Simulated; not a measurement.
# Zr (P6_3/mmc, 2 atoms in the cell): modes against uniaxial strain along c

Aim: how do the optical modes of Zr (P6_3/mmc, 2 atoms in the cell) shift and split under this strain?

Method: DFT LDA, scalar-relativistic, plane waves, PAW; PAW set soft_1.

**1. The starting structure**

Symmetry: P6_3/mmc, No. 194, hexagonal system. Conventional cell: a = 3.232 Å, b = 3.232 Å, c = 5.147 Å, α = 90.00°, β = 90.00°, γ = 120.00°. Nearest to Zr lie 12 Zr at 3.18 to 3.23 Å.

**2. Bringing the structure to rest**

The cell and atoms are relaxed, since residual forces and stress would shift the frequencies.

input.yaml reads:

```yaml
crystal:
  lattice:
    - [3.232, 0.0, 0.0]
    - [-1.616, 2.798994105, 0.0]
    - [0.0, 0.0, 5.147]
  atoms:
    - { symbol: Zr, position: [0.33333333, 0.66666667, 0.25] }
    - { symbol: Zr, position: [0.66666667, 0.33333333, 0.75] }
kpoints:
  mp_grid: { grid: [15, 15, 8] }
hamiltonian:
  xc: lda
  pseudopotentials: { kind: paw, paw: { folder: soft_1 }, xc_functional: pbe }
scf:
  occupations: { method: gaussian, width: 0.1 }
output:
  forces: true
  stress: true
  eigenvalues: true
relax:
  adjacent_minimum: "off"
  f_tol: 0.005
  max_steps: 80
  cell: { stress_tol: 0.05 }
```

On the command line:

```
$ dft run input.yaml --threads 4 --pin off --max-ram 10240MiB --backend cpu --events-out ev --progress --plain --runs-dir out
```

Numbers of over 12 decimals in the logs are rounded to 6 here.

What it wrote:

```text
Engine: dft, aarch64-unknown-linux-gnu
Pseudopotentials: kind: paw
Pseudopotential: Zr, paw, valence charge 12, recommended cutoff 420 eV (normal), soft_1/Zr.paw
Functional definition: SPW92
  exchange = slater_x
  correlation = pw_c
Crystal: 2 atoms, lattice volume = 46.562 Å³
Basis set: ecut = 420 eV, 929 PW (Γ)
Bands: 16, of which v1, the nominal top of the filled ones, is band 12 counted from 1 (11 counted from 0)
Symmetry: 24 space group operations
Space group: P63/mmc (ITA 194), of the structure as read, at distance tolerance 3.6e-5 Å
k-points: 135 of 1800
Non-local potential: Zr, projectors of the file, l = 0: 3, l = 1: 2, l = 2: 2, l = 3: 1
PAW form: soft (Blöchl's): semilocal exchange-correlation on the pseudo side does not see the compensation charge
PAW frozen core: Zr, regenerated for the run's functional, and the local potential with it (the file was generated under x = pbe(κ = 0.804, μ = 0.219515), c = pbe(β = 0.066725))
PAW one-centre angular grid: Zr, 590 points (default); XC on 64 Gauss nodes
Initial density: superposition of atomic densities (chi_scale 0.1, normalization cell)
Initial wavefunctions: pseudopotential atomic-orbital guess
Functional: x = slater, c = lda
SCF iter   1: F=—  HF=-8155.100930 eV  |F-HF|=—  |Δ(HF+E_count)|=         —  Δρ=2.84e-2  dr2=4.80e-1  ethr=3.10e-3  ⟨swp⟩=4.9  Hψ=9219  notcnv=0
preconditioner: auto → Kerker (q_TF=auto, 2.443 Å⁻¹)  [metal: Δε(μ)=0.004 eV  Ē_g=3.259 eV  σ=0.100 eV  W_gap=0.02  n_scr=10 (ndim 8)  ℏωp=15.4 eV  f_vac=0.000  D(μ)=1.79/eV (n_scr^D=22)]
SCF iter   2: F=—  HF=-8154.973237 eV  |F-HF|=—  |Δ(HF+E_count)|=   1.28e-1  Δρ=1.70e-2  dr2=1.66e-1  ethr=2.00e-3  ⟨swp⟩=2.0  Hψ=3712  notcnv=0  defer=9
SCF iter   3: F=—  HF=-8154.914960 eV  |F-HF|=—  |Δ(HF+E_count)|=   5.83e-2  Δρ=1.89e-3  dr2=1.20e-3  ethr=6.90e-4  ⟨swp⟩=3.0  Hψ=4218  notcnv=0  defer=9
SCF iter   4: F=—  HF=-8154.914914 eV  |F-HF|=—  |Δ(HF+E_count)|=   4.60e-5  Δρ=3.25e-4  dr2=3.97e-5  ethr=5.00e-6  ⟨swp⟩=2.1  Hψ=3734  notcnv=0  defer=9
SCF iter   5: F=—  HF=-8154.914911 eV  |F-HF|=—  |Δ(HF+E_count)|=   3.00e-6  Δρ=4.25e-5  dr2=6.06e-7  ethr=1.66e-7  ⟨swp⟩=1.5  Hψ=2356  notcnv=0  defer=9
SCF iter   6: F=-8154.914911 eV  HF=-8154.914911 eV  |F-HF|=3.13e-9  |Δ(HF+E_count)|=   6.84e-9  Δρ=7.88e-6  dr2=2.28e-8  ethr=4.17e-10  ⟨swp⟩=5.2  Hψ=9836  notcnv=0
SCF 1 converged in 6 iterations: F = -8154.914911 eV  dr2 = 2.28e-8
  greatest PAW one-centre occupation: 0.994 electrons in one spin orbital (limit 2), on the Zr atom at site 1 (counted from 0), in its partial waves of l = 0
relax step   1: F+E_penalty+E_count = -8154.91491112 eV  Δ(F+E_penalty+E_count) = +0.000e0 eV  max|allowed force component| = 3.701e-17 eV/Å  Δτ_max = 0.0000 Å  P = -6.072 GPa  Ω = 46.562 Å³  (6 SCF iters, dr2 threshold 1.00e-7 eV, accepted)
Crystal: 2 atoms, lattice volume = 40.428 Å³
Basis set: ecut = 420 eV, 785 PW (Γ)
Initial density: handed on by an earlier stage of this run
Initial wavefunctions: those handed on with the density
iter 1 solved again at ethr=2.97e-6 eV; its pass at ethr=3.10e-3 eV (dr2=7.13e-4 eV) is discarded
SCF iter   1: F=—  HF=-8154.890685 eV  |F-HF|=—  |Δ(HF+E_count)|=         —  Δρ=2.00e-3  dr2=7.45e-4  ethr=2.97e-6  ⟨swp⟩=2.0  Hψ=16147  notcnv=0
preconditioner: auto → none  [metal: Δε(μ)=0.015 eV  Ē_g=3.517 eV  σ=0.100 eV  W_gap=0.09  n_scr=8 (ndim 8)  ℏωp=16.5 eV  f_vac=0.000  D(μ)=1.95/eV (n_scr^D=22)]
SCF iter   2: F=—  HF=-8154.890875 eV  |F-HF|=—  |Δ(HF+E_count)|=   1.90e-4  Δρ=8.33e-4  dr2=9.93e-5  ethr=2.97e-6  ⟨swp⟩=2.1  Hψ=3721  notcnv=0
SCF iter   3: F=—  HF=-8154.891005 eV  |F-HF|=—  |Δ(HF+E_count)|=   1.30e-4  Δρ=1.18e-4  dr2=2.05e-6  ethr=4.14e-7  ⟨swp⟩=2.0  Hψ=2436  notcnv=0
iter 4 did not close the SCF: its close was put off for the readings that it lacked (scf_convergence_deferred on its scf_iter line)
SCF iter   4: F=-8154.891009 eV  HF=-8154.891009 eV  |F-HF|=1.06e-8  |Δ(HF+E_count)|=   3.79e-6  Δρ=1.21e-5  dr2=1.44e-8  ethr=8.54e-9  ⟨swp⟩=2.0  Hψ=3750  notcnv=0
iter 5 did not close the SCF: its close was put off for the readings that it lacked (scf_convergence_deferred on its scf_iter line)
SCF iter   5: F=-8154.891009 eV  HF=-8154.891009 eV  |F-HF|=9.28e-11  |Δ(HF+E_count)|=   1.10e-8  Δρ=9.65e-7  dr2=2.13e-10  ethr=6.01e-11  ⟨swp⟩=2.7  Hψ=3320  notcnv=0
SCF iter   6: F=-8154.891009 eV  HF=-8154.891009 eV  |F-HF|=4.55e-12  |Δ(HF+E_count)|=  4.27e-11  Δρ=1.46e-7  dr2=3.51e-12  ethr=1.00e-12  ⟨swp⟩=1.1  Hψ=6039  notcnv=0
SCF 2 converged in 6 iterations: F = -8154.891009 eV  dr2 = 3.51e-12
relax step   2: F+E_penalty+E_count = -8154.89100868 eV  Δ(F+E_penalty+E_count) = +2.390e-2 eV  max|allowed force component| = 3.007e-16 eV/Å  Δτ_max = 0.0000 Å  P = +8.857 GPa  Ω = 40.428 Å³  energy of the carried Pulay correction = +2.862e-4 eV  (6 SCF iters, dr2 threshold 2.00e-7 eV, rejected (line search))
Crystal: 2 atoms, lattice volume = 43.812 Å³
Basis set: ecut = 420 eV, 845 PW (Γ)
iter 1 solved again at ethr=1.16e-6 eV; its pass at ethr=3.10e-3 eV (dr2=2.79e-4 eV) is discarded
SCF iter   1: F=—  HF=-8154.974214 eV  |F-HF|=—  |Δ(HF+E_count)|=         —  Δρ=1.23e-3  dr2=3.62e-4  ethr=1.16e-6  ⟨swp⟩=2.1  Hψ=15899  notcnv=0
preconditioner: auto → none  [metal: Δε(μ)=0.026 eV  Ē_g=3.284 eV  σ=0.100 eV  W_gap=0.14  n_scr=8 (ndim 8)  ℏωp=15.9 eV  f_vac=0.000  D(μ)=2.13/eV (n_scr^D=22)]
SCF iter   2: F=—  HF=-8154.974255 eV  |F-HF|=—  |Δ(HF+E_count)|=   4.07e-5  Δρ=4.70e-4  dr2=3.62e-5  ethr=1.16e-6  ⟨swp⟩=2.0  Hψ=3773  notcnv=0
SCF iter   3: F=—  HF=-8154.974304 eV  |F-HF|=—  |Δ(HF+E_count)|=   4.99e-5  Δρ=8.87e-5  dr2=1.23e-6  ethr=1.51e-7  ⟨swp⟩=2.9  Hψ=2918  notcnv=0
SCF iter   4: F=—  HF=-8154.974306 eV  |F-HF|=—  |Δ(HF+E_count)|=   1.24e-6  Δρ=6.62e-6  dr2=4.89e-9  ethr=5.13e-9  ⟨swp⟩=2.4  Hψ=3323  notcnv=0
SCF iter   5: F=—  HF=-8154.974306 eV  |F-HF|=—  |Δ(HF+E_count)|=   3.10e-9  Δρ=1.19e-6  dr2=2.72e-10  ethr=2.04e-11  ⟨swp⟩=2.2  Hψ=3704  notcnv=0
SCF iter   6: F=-8154.974306 eV  HF=-8154.974306 eV  |F-HF|=6.37e-12  |Δ(HF+E_count)|=  4.55e-11  Δρ=1.20e-7  dr2=4.23e-12  ethr=1.00e-12  ⟨swp⟩=5.2  Hψ=9355  notcnv=0
SCF 3 converged in 6 iterations: F = -8154.974306 eV  dr2 = 4.23e-12
relax step   3: F+E_penalty+E_count = -8154.97430571 eV  Δ(F+E_penalty+E_count) = -5.939e-2 eV  max|allowed force component| = 1.388e-17 eV/Å  Δτ_max = 0.0000 Å  P = -0.487 GPa  Ω = 43.812 Å³  energy of the carried Pulay correction = +1.235e-4 eV  (6 SCF iters, accepted)
[...]
relax step   4: F+E_penalty+E_count = -8154.97489346 eV  Δ(F+E_penalty+E_count) = -5.878e-4 eV  max|allowed force component| = 7.401e-17 eV/Å  Δτ_max = 0.0000 Å  P = +0.057 GPa  Ω = 43.563 Å³  energy of the carried Pulay correction = +1.351e-4 eV  (6 SCF iters, dr2 threshold 2.00e-7 eV, accepted)
[...]
relax step   5: F+E_penalty+E_count = -8154.97496376 eV  Δ(F+E_penalty+E_count) = -7.029e-5 eV  max|allowed force component| = 8.789e-17 eV/Å  Δτ_max = 0.0000 Å  P = +0.023 GPa  Ω = 43.565 Å³  energy of the carried Pulay correction = +1.350e-4 eV  (3 SCF iters, dr2 threshold 1.33e-7 eV, accepted)
[...]
relax step   6: F+E_penalty+E_count = -8154.97496610 eV  Δ(F+E_penalty+E_count) = -2.344e-6 eV  max|allowed force component| = 2.128e-16 eV/Å  Δτ_max = 0.0000 Å  P = -0.001 GPa  Ω = 43.573 Å³  energy of the carried Pulay correction = +1.347e-4 eV  (3 SCF iters, dr2 threshold 7.36e-9 eV, accepted)
Initial wavefunctions: pseudopotential atomic-orbital guess (no wavefunctions were taken with the density)
iter 1 solved again at ethr=1.26e-7 eV; its pass at ethr=3.10e-3 eV (dr2=3.02e-5 eV) is discarded
SCF iter   1: F=—  HF=-8154.974851 eV  |F-HF|=—  |Δ(HF+E_count)|=         —  Δρ=4.43e-5  dr2=7.37e-8  ethr=1.26e-7  ⟨swp⟩=3.0  Hψ=16235  notcnv=0
preconditioner: auto → Kerker (q_TF=auto, 2.470 Å⁻¹)  [metal: Δε(μ)=0.012 eV  Ē_g=3.300 eV  σ=0.100 eV  W_gap=0.07  n_scr=10 (ndim 8)  ℏωp=15.9 eV  f_vac=0.000  D(μ)=2.13/eV (n_scr^D=22)]
SCF iter   2: F=—  HF=-8154.974852 eV  |F-HF|=—  |Δ(HF+E_count)|=   3.49e-7  Δρ=2.35e-5  dr2=1.98e-8  ethr=3.07e-10  ⟨swp⟩=2.0  Hψ=3506  notcnv=0
SCF iter   3: F=—  HF=-8154.974852 eV  |F-HF|=—  |Δ(HF+E_count)|=   4.21e-8  Δρ=7.22e-7  dr2=1.31e-10  ethr=8.27e-11  ⟨swp⟩=2.0  Hψ=2430  notcnv=0
SCF iter   4: F=-8154.974852 eV  HF=-8154.974852 eV  |F-HF|=1.82e-12  |Δ(HF+E_count)|=  4.37e-11  Δρ=1.22e-7  dr2=4.82e-12  ethr=1.00e-12  ⟨swp⟩=5.3  Hψ=9626  notcnv=0
SCF 7 converged in 4 iterations: F = -8154.974852 eV  dr2 = 4.82e-12
relax step   7: F+E_penalty+E_count = -8154.97485189 eV  Δ(F+E_penalty+E_count) = +1.142e-4 eV  max|allowed force component| = 2.220e-16 eV/Å  Δτ_max = 0.0000 Å  P = -0.003 GPa  Ω = 43.573 Å³  stress off target by 3.51e-3 GPa  SCF on the basis re-selected at this cell (its energy is not comparable with the rows above)  (4 SCF iters)
basis re-selected at this cell: Δ(F+E_penalty+E_count) = +1.142e-4 eV, ΔP = -0.002 GPa vs the last step (what re-selecting the basis moved, of the pressure what is left beyond the Pulay correction that the steps carried, after the strain that the cell walked since its last selection, with what the two solves' SCF thresholds leave and, on support functions, any second-order correction that the steps lacked; it is no m [...]
SCF converged after 4 iterations
Free energy (F): -8154.974852 eV
Harris-Foulkes:  -8154.974852 eV  (|F-HF|=1.82e-12)
Internal energy: -8154.964216 eV  (E = F + TS)
E sigma→0 (E₀):  -8154.969534 eV
Entropy (-TS):   -0.010636 eV (-5.318 meV/atom)
Fermi energy:    14.819879 eV
--- Per-component energies (eV) ---
  E_band       = -171.210532
  E_kinetic    = 635.114445
  E_local      = -1155.119971  (includes V_loc(G=0)·N_el)
  E_nonlocal   = 159.213477
  E_hartree    = 375.106400
  E_xc         = -307.804308
  E_vxc        = -365.856764  (∫ρ·V_xc dr)
  E_paw        = -5717.995394  (= ΣΔE_a)
  E_vpaw       = -194.774423  (= ΣTr[D̂ρ^β])
  E_aug_tail   = -0.000048  (compensation charges beyond the density's cutoff)
  E_ewald      = -2144.219616
  E_core_change = 0.740800  (= ΣΔE_core)
  E_smearing   = -0.010636  (= −TS)
  E_closure    = 0.000000  (closes the sum)
  Σ components = -8154.974852   (vs F -8154.974852, Δ=0.00e0)
--- Forces (eV/Å), atoms counted from 1 ---
  atom   1  Zr     0.00000000     0.00000000     0.00000000
  atom   2  Zr     0.00000000    -0.00000000    -0.00000000
  max |Σ_I F_I| component: 5.55e-17 eV/Å
--- Stress (GPa, compression-positive) ---
       -0.003509       0.000000       0.000000
       -0.000000      -0.003509       0.000000
        0.000000       0.000000      -0.000741
  P = ⅓ Tr σ = -0.0026 GPa (-0.026 kbar)
--- Band table (eV; the first three rows and the last of 135) ---
  k-point 0: bands = [... 8 lower, 9.0541, 11.5844, 15.6669, 15.6781, 15.6781, 16.1858, 16.3934, 16.3934]
  k-point 1: bands = [... 8 lower, 9.1926, 11.5853, 15.5652, 15.6153, 15.6153, 15.9199, 16.2958, 16.2958]
  k-point 2: bands = [... 8 lower, 9.5870, 11.5387, 15.2995, 15.3433, 15.5224, 15.5224, 16.0630, 16.0630]
  k-point 134: bands = [... 8 lower, 13.2255, 13.2255, 13.4814, 13.4814, 14.8783, 14.8783, 16.8804, 16.8804]
--- Relaxed structure (6 steps of the walk, 5 accepted, 1 SCFs on fresh bases) ---
  F+E_penalty+E_count = -8154.97485189 eV   max|allowed force component| = 2.220e-16 eV/Å   (the final SCF, on the basis selected at the relaxed cell)
  cell:  # Å, volume = 43.5729 Å³
    - [3.143311, 0, 0]
    - [-1.571655, 2.722187, 0]
    - [0, 0, 5.092263]
  atoms:
    - { symbol: Zr, position: [0.333333, 0.666667, 0.25] }
    - { symbol: Zr, position: [0.666667, 0.333333, 0.75] }
```

It took 9.5 s on 4 threads of Arm Neoverse V1, shared host; peak memory 0.39 GiB; 36 s of CPU time.

Relaxation path:

| step | energy less that of the first step (eV) | largest force component (eV/Å) | pressure (GPa) | volume (Å³) |
| --- | --- | --- | --- | --- |
| 1 | 0.0000 | 0.0000 | -6.07 | 46.56 |
| 2 | 0.0239 | 0.0000 | 8.86 | 40.43 |
| 3 | -0.0594 | 0.0000 | -0.49 | 43.81 |
| 4 | -0.0600 | 0.0000 | 0.06 | 43.56 |
| 5 | -0.0601 | 0.0000 | 0.02 | 43.57 |
| 6 | -0.0601 | 0.0000 | 0.00 | 43.57 |
| 7* | -0.0599 | 0.0000 | 0.00 | 43.57 |

Relaxation steps marked * repeat the geometry before them on a plane-wave basis chosen anew for their cell, so energy and pressure can jump there. Relaxation step 2 was tried and not accepted.

The run keeps the 24 symmetry operations that it works with, so distortions that break them were not tested.

| conventional cell, symmetrised | before | after | change |
| --- | --- | --- | --- |
| a (Å) | 3.232 | 3.143 | -2.7 % |
| b (Å) | 3.232 | 3.143 | -2.7 % |
| c (Å) | 5.147 | 5.092 | -1.1 % |
| volume (Å³/atom) | 23.28 | 21.79 | -6.4 % |

Final coordinates:

```
Zr
1.0
     3.14331    0.00000    0.00000
    -1.57166    2.72219    0.00000
     0.00000    0.00000    5.09226
Zr
2
Direct
  0.33333 0.66667 0.25000
  0.66667 0.33333 0.75000
```

Numbers from this step:

```yaml
pressure: -0.002587 GPa
volume_per_atom: 21.79 Å³
gap_on_the_k_mesh: 0 eV
```

In this step the volume went from 23.28 to 21.79 Å³/atom.

**3. Tight relaxation**

Phonons need small forces and stress, so the relaxation is finished with tight tolerances on 15×15×8 k points.

input.yaml, the sections that differ from step 2:

```yaml
crystal:
  lattice:
    - [3.1433107583, 0.0, 0.0]
    - [-1.5716553791, 2.7221869686, 0.0]
    - [0.0, 0.0, 5.0922626239]
  atoms:
    - { symbol: Zr, position: [0.3333333333, 0.6666666667, 0.25] }
    - { symbol: Zr, position: [0.6666666667, 0.3333333333, 0.75] }
scf:
  occupations: { method: methfessel_paxton, width: 0.2 }
relax:
  adjacent_minimum: "off"
  f_tol: 0.001
  max_steps: 60
  cell: { stress_tol: 0.01 }
# kpoints, hamiltonian, output: as in step 2
```

What it wrote:

```text
[...]
Crystal: 2 atoms, lattice volume = 43.573 Å³
Basis set: ecut = 420 eV, 845 PW (Γ)
Bands: 16, of which v1, the nominal top of the filled ones, is band 12 counted from 1 (11 counted from 0)
Symmetry: 24 space group operations
[...]
k-points: 135 of 1800
[...]
k-point 134: bands = [... 8 lower, 13.2288, 13.2288, 13.4850, 13.4850, 14.8830, 14.8830, 16.8847, 16.8847]
--- Relaxed structure (3 steps of the walk, 2 accepted, 1 SCFs on fresh bases) ---
[...]
cell:  # Å, volume = 43.5625 Å³
    - [3.143023, -2.8864760091332284e-11, 0]
    - [-1.571511, 2.721938, 0]
    - [0, 0, 5.091984]
  atoms:
    - { symbol: Zr, position: [0.333333, 0.666667, 0.250000] }
    - { symbol: Zr, position: [0.666667, 0.333333, 0.750000] }
[key lines of the parts left out:]
SCF converged after 4 iterations
Free energy (F): -8154.968667 eV
Fermi energy:    14.826595 eV
P = ⅓ Tr σ = 0.0001 GPa (0.001 kbar)
```

Elapsed: 5.8 s, on 4 threads; peak memory 0.39 GiB; 20 s of CPU time.

Little changed from the start: no atom moved by 0.005 Å and no cell edge by 0.1 %.

Numbers from this step:

* pressure: 7.30e-5 GPa
* volume per atom: 21.78 Å³

The forces vanish by symmetry and the pressure is 0.000 GPa, within the tolerances set. The cell now holds 21.78 Å³/atom.

**4. Zone-centre response at rest**

Phonons follow from the second derivative of the energy, found here by linear response.

The modes at rest are the reference of the series.

input.yaml, the sections that differ from step 3:

```yaml
crystal:
  lattice:
    - [3.1430227527, 0.0, 0.0]
    - [-1.5715113763, 2.7219375485, 0.0]
    - [0.0, 0.0, 5.0919837928]
  atoms:
    - { symbol: Zr, position: [0.3333333333, 0.6666666667, 0.25] }
    - { symbol: Zr, position: [0.6666666667, 0.3333333333, 0.75] }
output:
  eigenvalues: true
phonons:
  method: dfpt
# kpoints, hamiltonian, scf: as in step 3
# relax: removed
```

What it wrote:

```text
zone centre: on kpoints.mp_grid the ground state, and the responses unless they are solved on pairs of k-points, stand on 320 of the mesh's 1800 k-points, reduced under 4 symmetry operations, with k and −k counted as one. Each operation leaves every solved displacement unchanged or reverses it
[...]
Crystal: 2 atoms, lattice volume = 43.562 Å³
Basis set: ecut = 420 eV, 845 PW (Γ), exchange–correlation on 48×48×72 points (8 copies of the dense FFT grid, shifted against one another)
Bands: 16, of which v1, the nominal top of the filled ones, is band 12 counted from 1 (11 counted from 0)
Symmetry: 24 space group operations
k-points: 320 of 1800 (irreducible under 4 space group operations, time reversal used)
[...]
SCF iter   1: F=—  HF=-8155.136498 eV  |F-HF|=—  |Δ(HF+E_count)|=         —  Δρ=2.85e-2  dr2=4.30e-1  ethr=3.10e-3  ⟨swp⟩=5.1  Hψ=47461  notcnv=0
automatic band count: the SCF goes on with 20 bands, as 16 were too few: they end inside the smearing window of the response
[...]
SCF iter   2: F=—  HF=-8155.026842 eV  |F-HF|=—  |Δ(HF+E_count)|=   1.10e-1  S|Δr|=    0.00e0  Δρ=1.75e-2  dr2=1.58e-1  ethr=1.79e-3  ⟨swp⟩=1.0  Hψ=8968  notcnv=0
[...]
SCF iter   8: F=-8154.968668 eV  HF=-8154.968668 eV  |F-HF|=2.73e-12  |Δ(HF+E_count)|=  6.28e-11  S|Δr|=    0.00e0  Δρ=1.68e-7  dr2=9.70e-12  ethr=1.00e-12  ⟨swp⟩=8.9  Hψ=32617  notcnv=0
SCF 1 converged in 8 iterations: F = -8154.968668 eV  dr2 = 9.70e-12
[...]
DFPT response loops at Γ: preconditioner auto → Kerker (q_TF=auto, 2.470 Å⁻¹) (partly filled bands, converged f_vac=0.000); β = 1.00, the filter's whole step (`scf.mixing.beta` (0.50) is not read by the response loops under this deck's `scf.mixing.preconditioner`; to damp them name `kerker` or `kerker_dos`, under which they read `scf.mixing.beta`, and type it under 1.00, their step now; both keys bind the ground state too); Broyden in place of MSR1
SCF converged after 8 iterations
[...]
Free energy (F): -8154.968668 eV
[...]
Internal energy: -8154.970322 eV  (E = F + TS)
E sigma→0 (E₀):  -8154.969081 eV
Entropy (-TS):   0.001654 eV (0.827 meV/atom)
Fermi energy:    14.826596 eV
Step filling:    the computed levels leave a gap of 0.0000 eV = 0.0 smearing widths at the electron count; against every level under it full and every level over it empty, smearing changes F+E_penalty+E_count by +0.614 meV and its σ→0 estimate by +0.201 meV
[...]
--- Band table (eV; the first three rows and the last of 320) ---
  k-point 0: bands = [... 8 lower, 9.0578, 11.5879, 15.6702, 15.6825, 15.6825, 16.1902, 16.3979, 16.3979, ... 4 higher]
  k-point 1: bands = [... 8 lower, 9.1964, 11.5889, 15.5685, 15.6197, 15.6197, 15.9242, 16.3003, 16.3003, ... 4 higher]
  k-point 2: bands = [... 8 lower, 9.5909, 11.5424, 15.3029, 15.3474, 15.5268, 15.5268, 16.0675, 16.0675, ... 4 higher]
  k-point 319: bands = [... 8 lower, 12.4191, 12.4191, 14.1170, 14.1170, 14.8872, 14.8872, 16.7124, 16.7124, ... 4 higher]
--- Phonons (Γ-DFPT): 2 representative perturbations + reference, on 320 of 1800 k-points (Σ response iterations 6) ---
  k mesh reduced under 4 symmetry operations, with k and −k counted as one. Each operation leaves every solved displacement unchanged or reverses it
  ASR residual: 4.203e-5 → 0.000e0 eV/Å²; symmetrization residual: 2.590e-10 eV/Å²
  ASR residual per site (eV/Å²): 4.20e-5 4.20e-5
  Γ frequencies (cm⁻¹): 0.00 0.00 0.00 51.85 51.85 171.74
  non-analytic LO–TO correction: not included (Born effective charges unavailable; polar crystals: no LO–TO splitting at Γ)
```

The job ended after 19 s (4 threads; peak memory 0.92 GiB; 69 s of CPU time).

The column dr2 measures how far the density is from self-consistency, as an energy; F and HF (Harris–Foulkes) agree once it is small.

Numbers from this step:

```yaml
sum_rule_residual_before_enforcement: 4.20e-5 eV/Å²
point_group: 6/mmm
highest_optical_mode_at_the_zone_centre_no_lo_to_term: 171.7 cm⁻¹
lowest_optical_zone_centre_mode: 51.85 cm⁻¹
```

Patterns of degenerate modes are one choice out of their space. Modes at Γ:

| mode | frequency (cm⁻¹) | symmetry |
| --- | --- | --- |
| 1 | 0.0 | acoustic |
| 2 | 0.0 | acoustic |
| 3 | 0.0 | acoustic |
| 4 | 51.9 | E2g |
| 5 | 51.9 | E2g |
| 6 | 171.7 | B1g |

Displacements in mode 5 (51.9 cm⁻¹), the largest set to 1:
```
Zr1  0.00  1.00  0.00
Zr2  0.00 -1.00  0.00
```

Displacements in mode 6 (171.7 cm⁻¹), the largest set to 1:
```
Zr1  0.00  0.00  1.00
Zr2  0.00  0.00 -1.00
```

Before it was imposed, the acoustic sum rule was missed by 4.2e-5 eV/Å². Small misses are needed for a sound result but don't prove that mesh and cutoff are converged. The lowest optical mode is real, 51.9 cm⁻¹.

(Part 1 of 2 ends here.)

[Logs are printed without paths, hosts, clocks, repeated set-up lines and the standing remarks that a program may print on its own settings, such as how far it seeks lower states.]

[Hosts, paths, dates, database ids (printed as entryN), source tags and the programs' standing remarks are cut or masked in the printed files.]
